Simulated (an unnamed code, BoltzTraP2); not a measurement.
# KNaBr2 (invented, CuAu-ordered zincblende type): band edges, effective masses and transport, part 3 of 3

Aim: where do the bands of KNaBr2 (invented, CuAu-ordered zincblende type) have their extrema, how heavy are electrons and holes, and what Seebeck coefficient follows?

unnamed code; DFT PBE, scalar-relativistic, plane waves, PAW.

So far, gap on the ground-state mesh (eV): step 2 (a first look on a coarse mesh) 4.23; step 4 (relaxation) 4.11; step 5 (tighter thresholds) 4.10; step 6 (bands over the whole zone) 4.10; step 9 (effective masses) 4.10. Also hole density-of-states mass at 300 K (m_e): step 10 (Boltzmann transport at constant relaxation time) 39.3.

**11. BoltzTraP2**

BoltzTraP2 reads the same dense bands, as an independent check.

This step: DFT PBE, scalar-relativistic, plane waves, PAW; rigid bands, constant relaxation time (BoltzTraP2 26.3.1).

Run with:

```bash
btp2 -vv -n 2 interpolate -m 3 -e -0.15 -E 0.15 boltztrap.boltztrap
btp2 -vv -n 2 integrate interpolation.bt2 300:801:250
```

The job ended after 3.3 s (2 threads of Arm Neoverse V2, shared host; peak memory 0.58 GiB).

Resolved: 1.6 or more steps of the interpolation mesh to the thermal or Fermi wavevector, and some 400 points in the thermal shell; interpolated between the rows of .condtens and .halltens to the stated doping; y agrees with x. Transport, by row:

```
T (K)  doping (cm^-3, + holes)  mu - E_VBM (eV)  S x (uV/K)  S z (uV/K)  sigma/tau x (1/(Ω m s))  sigma/tau z (1/(Ω m s))  kappa_e/tau x (W/(m K s))  kappa_e/tau z (W/(m K s))  R_H xyz, B along z (cm³/C)  resolved by the mesh
  300                 -1.00e21            4.788        -6.7       -12.7                  4.71e19                  4.27e19                    3.32e14                    3.29e14                    -0.00623                    no
  300                 -3.00e20            4.436       -26.2       -25.8                  1.64e19                  1.67e19                    1.13e14                    1.13e14                     -0.0204                    no
  300                 -1.00e20            4.261       -62.5       -63.6                  5.79e18                  6.06e18                    3.75e13                    3.93e13                     -0.0625                    no
  300                 -3.00e19            4.164      -123.6      -129.9                  1.86e18                  1.88e18                    1.04e13                    1.02e13                        -0.2                    no
  300                 -1.00e19            4.116      -208.3      -218.2                  6.18e17                  5.93e17                    3.34e12                    3.35e12                      -0.604                    no
  300                 -1.00e18            4.046      -403.9      -403.2                  6.06e16                  5.90e16                    3.07e11                    3.52e11                       -6.18                    no
  300                  1.00e18            0.226         918       912.1                  9.60e14                  8.97e14                     3.65e9                     2.71e9                       -1.71                   yes
  300                  1.00e19           0.1664       719.9       713.8                  9.61e15                  8.97e15                    3.71e10                    2.74e10                      -0.171                   yes
  300                  3.00e19            0.138       625.2       619.1                  2.88e16                  2.69e16                    1.12e11                    8.22e10                     -0.0574                   yes
  300                  1.00e20           0.1067       521.4       515.2                  9.60e16                  8.97e16                    3.73e11                    2.74e11                     -0.0176                   yes
  300                  3.00e20           0.0779       426.7       420.1                  2.88e17                  2.69e17                    1.12e12                    8.27e11                    -0.00617                   yes
  300                  1.00e21           0.0452       322.6         315                  9.60e17                  8.98e17                    3.79e12                    2.81e12                     -0.0022                   yes
  550                 -1.00e21            4.786       -27.5       -36.2                  4.66e19                  4.46e19                    6.25e14                    6.45e14                    -0.00628                   yes
  550                 -3.00e20             4.43       -57.8       -53.7                  1.60e19                  1.61e19                    2.04e14                    2.02e14                     -0.0208                    no
  550                 -1.00e20            4.251      -105.8        -105                  5.63e18                  5.88e18                    6.62e13                    6.66e13                     -0.0634                    no
  550                 -3.00e19            4.141        -187      -190.3                  1.76e18                  1.81e18                    1.84e13                    1.83e13                      -0.207                    no
  550                 -1.00e19            4.073      -275.8      -280.7                  5.96e17                  6.02e17                    5.87e12                    5.84e12                      -0.617                    no
  550                 -1.00e18            3.957        -472      -476.7                  5.98e16                  6.00e16                    5.72e11                    5.75e11                       -6.17                    no
  550                  1.00e18           0.4353       944.8       927.3                  1.03e15                  8.84e14                     6.38e9                     4.11e9                       -1.84                   yes
  550                  1.00e19           0.3262       746.5         729                  1.03e16                  8.84e15                    6.43e10                    4.16e10                      -0.184                   yes
  550                  3.00e19            0.274       651.8       634.3                  3.10e16                  2.65e16                    1.93e11                    1.25e11                     -0.0612                   yes
  550                  1.00e20           0.2168         548       530.4                  1.03e17                  8.84e16                    6.45e11                    4.17e11                     -0.0184                   yes
  550                  3.00e20           0.1641         453       435.4                  3.10e17                  2.65e17                    1.94e12                    1.26e12                    -0.00615                   yes
  550                  1.00e21            0.105       348.3       330.3                  1.04e18                  8.84e17                    6.57e12                    4.25e12                    -0.00186                   yes
  800                 -1.00e21            4.782       -41.4       -50.1                  4.66e19                  4.59e19                    8.75e14                    9.01e14                    -0.00626                   yes
  800                 -3.00e20             4.42       -82.7         -78                  1.58e19                  1.58e19                    2.82e14                    2.81e14                     -0.0209                   yes
  800                 -1.00e20            4.234      -143.2      -140.6                  5.55e18                  5.73e18                    9.13e13                    9.05e13                     -0.0632                    no
  800                 -3.00e19            4.106      -231.9      -232.3                  1.72e18                  1.76e18                    2.61e13                    2.56e13                      -0.209                   yes
  800                 -1.00e19            4.017      -322.4      -323.8                  5.78e17                  5.91e17                    8.49e12                    8.31e12                      -0.625                   yes
  800                 -1.00e18            3.853      -519.1      -520.9                  5.80e16                  5.91e16                    8.37e11                    8.21e11                       -6.24                   yes
  800                  1.00e18           0.6503         957       935.1                  1.06e15                  8.32e14                     8.42e9                     4.94e9                       -0.24                   yes
  800                  1.00e19           0.4915       758.7       736.7                  1.06e16                  8.32e15                    8.49e10                    4.96e10                     -0.0236                   yes
  800                  3.00e19           0.4157         664         642                  3.18e16                  2.50e16                    2.55e11                    1.49e11                    -0.00781                   yes
  800                  1.00e20           0.3325       560.1       538.1                  1.06e17                  8.32e16                    8.51e11                    4.97e11                    -0.00228                   yes
  800                  3.00e20            0.256       465.2       443.1                  3.18e17                  2.49e17                    2.56e12                    1.50e12                    -6.94e-4                   yes
  800                  1.00e21           0.1706       360.5       338.2                  1.06e18                  8.28e17                    8.64e12                    5.04e12                    -1.35e-4                   yes
```

Where its mesh resolves the carriers it lies within 2 µV/K of the own sums, in the mean over directions.

**12. A request that does not fit**

In this try the input is made faulty on purpose, to show what that does.

An input tried on the way.

This step: DFT PBE, scalar-relativistic, plane waves, PAW (unnamed code).

File input.yaml:

```yaml
crystal:
  lattice:
    - [4.9596035585, 0.0, 0.0]
    - [0.0, 4.9596035585, 0.0]
    - [0.0, 0.0, 7.0313636095]
  atoms:
    - { symbol: Na, position: [0.0, 0.0, 0.0] }
    - { symbol: K, position: [0.5, 0.5, 0.5] }
    - { symbol: Br, position: [0.0, 0.5, 0.2140584013] }
    - { symbol: Br, position: [0.5, 0.0, 0.7859415987] }
kpoints:
  mp_grid: { grid: [6, 6, 4] }
hamiltonian:
  xc: pbe
scf:
  occupations: { method: fixed }
output:
  forces: true
  stress: true
  eigenvalues: true
phonons:
  method: dfpt
  electron_phonon_deformation_potentials: {}
```

Run with:

```bash
dft run input.yaml --threads 2 --pin off --max-ram 5120MiB --backend cpu --events-out ev --progress --plain --runs-dir out
```

The job ended after 0.02 s (2 threads; peak memory 0.022 GiB).

The program refused the input before any cycle.

The program's message: “Error: YAML parse error: error: line 23 column 43: missing field `window_half_width`
  --> <input>:23:43
   |
21 | phonons:
22 |   method: dfpt
23 |   electron_phonon_deformation_potentials: {}
   | …”

The fault put into the input: the export lacks its energy window, which has no default.

**13. A request that does not fit**

Changes to input.yaml since step 12:

```diff
@@ -22,2 +22,3 @@
   method: dfpt
-  electron_phonon_deformation_potentials: {}
+  qpoints: [[0, 0, 0]]
+  electron_phonon_deformation_potentials: { window_half_width: 1.0 }
```

The job ended after 0.02 s (2 threads; peak memory 0.031 GiB).

The input was rejected at the start.

The program's message: “Error: phonons.electron_phonon_deformation_potentials: without scf.occupations: <smearing|tetrahedron|explicit> — under fixed occupations the pass over k and k+q converges the filled bands alone, so t …”

The fault put into the input: the export needs empty bands converged at k and k + q, which fixed occupations do not give.

**14. Results**

```
gap                                                      : 4.101 eV, indirect
valence-band maximum                                     : Z
conduction-band minimum                                  : Γ
electron masses (mₑ)                                     : 0.457, 0.457, 0.462
hole masses along [100], from the top branch down (mₑ)   : 47.2, 3.85
hole masses along [001], from the top branch down (mₑ)   : 20.7, 20.7
Seebeck coefficient at 300 K, n-type 1e19 cm⁻³ (x, y, z) : -206, -206, -212 µV/K
Seebeck coefficient at 300 K, p-type 1e19 cm⁻³ (x, y, z) : 721, 721, 715 µV/K
```

KNaBr2 (invented, CuAu-ordered zincblende type) has an indirect gap of 4.10 eV at this level, from Z to Γ, with conductivity masses of 0.46 mₑ (from the curvature) for electrons and 30 mₑ (thermal average) for holes. The conduction valley is nearly isotropic. The valence top is 2-fold degenerate, so holes have several branches whose masses depend on direction. At 1e20 cm⁻³ and 300 K the power factor over τ is about equal for electrons and holes. BoltzTraP2 and the finer own interpolation differ by 2 µV/K in the median over 6 shared points, 2 at most. Between 1e17 and 1e18 cm⁻³ the Seebeck coefficient of holes falls by 198 µV/K, the (k/e) ln 10 = 198 µV/K a decade of a non-degenerate gas. At 300 K and 1e18 cm⁻³ the holes give a Lorenz number of 1.19e-8 V²/K², against 1.86e-8 for one parabolic band: bands that are flat along one direction or narrow against kT pull it down (1.49e-8 in two dimensions). Holes this heavy tend to trap themselves as small polarons, for which band transport fails. Holes in wide-gap halides tend to trap themselves and hop, and such crystals are hard to dope, so the p-type rows are formal. Semilocal functionals usually give gaps that are too small, and light masses that are too light along with them. Spin–orbit coupling is left out, which can shift and split bands of the heavier elements. The structure was built on a prototype and is not known to exist; its stability against other structures was not tested.

[Launcher and loader lines and one remark on files are left out of these logs.]

[Logs are printed without paths, hosts, clocks, repeated set-up lines and the standing remarks that a program may print on its own settings, such as how far it seeks lower states.]

[Hosts, paths, dates, database ids (printed as entryN), source tags and the programs' standing remarks are cut or masked in the printed files.]
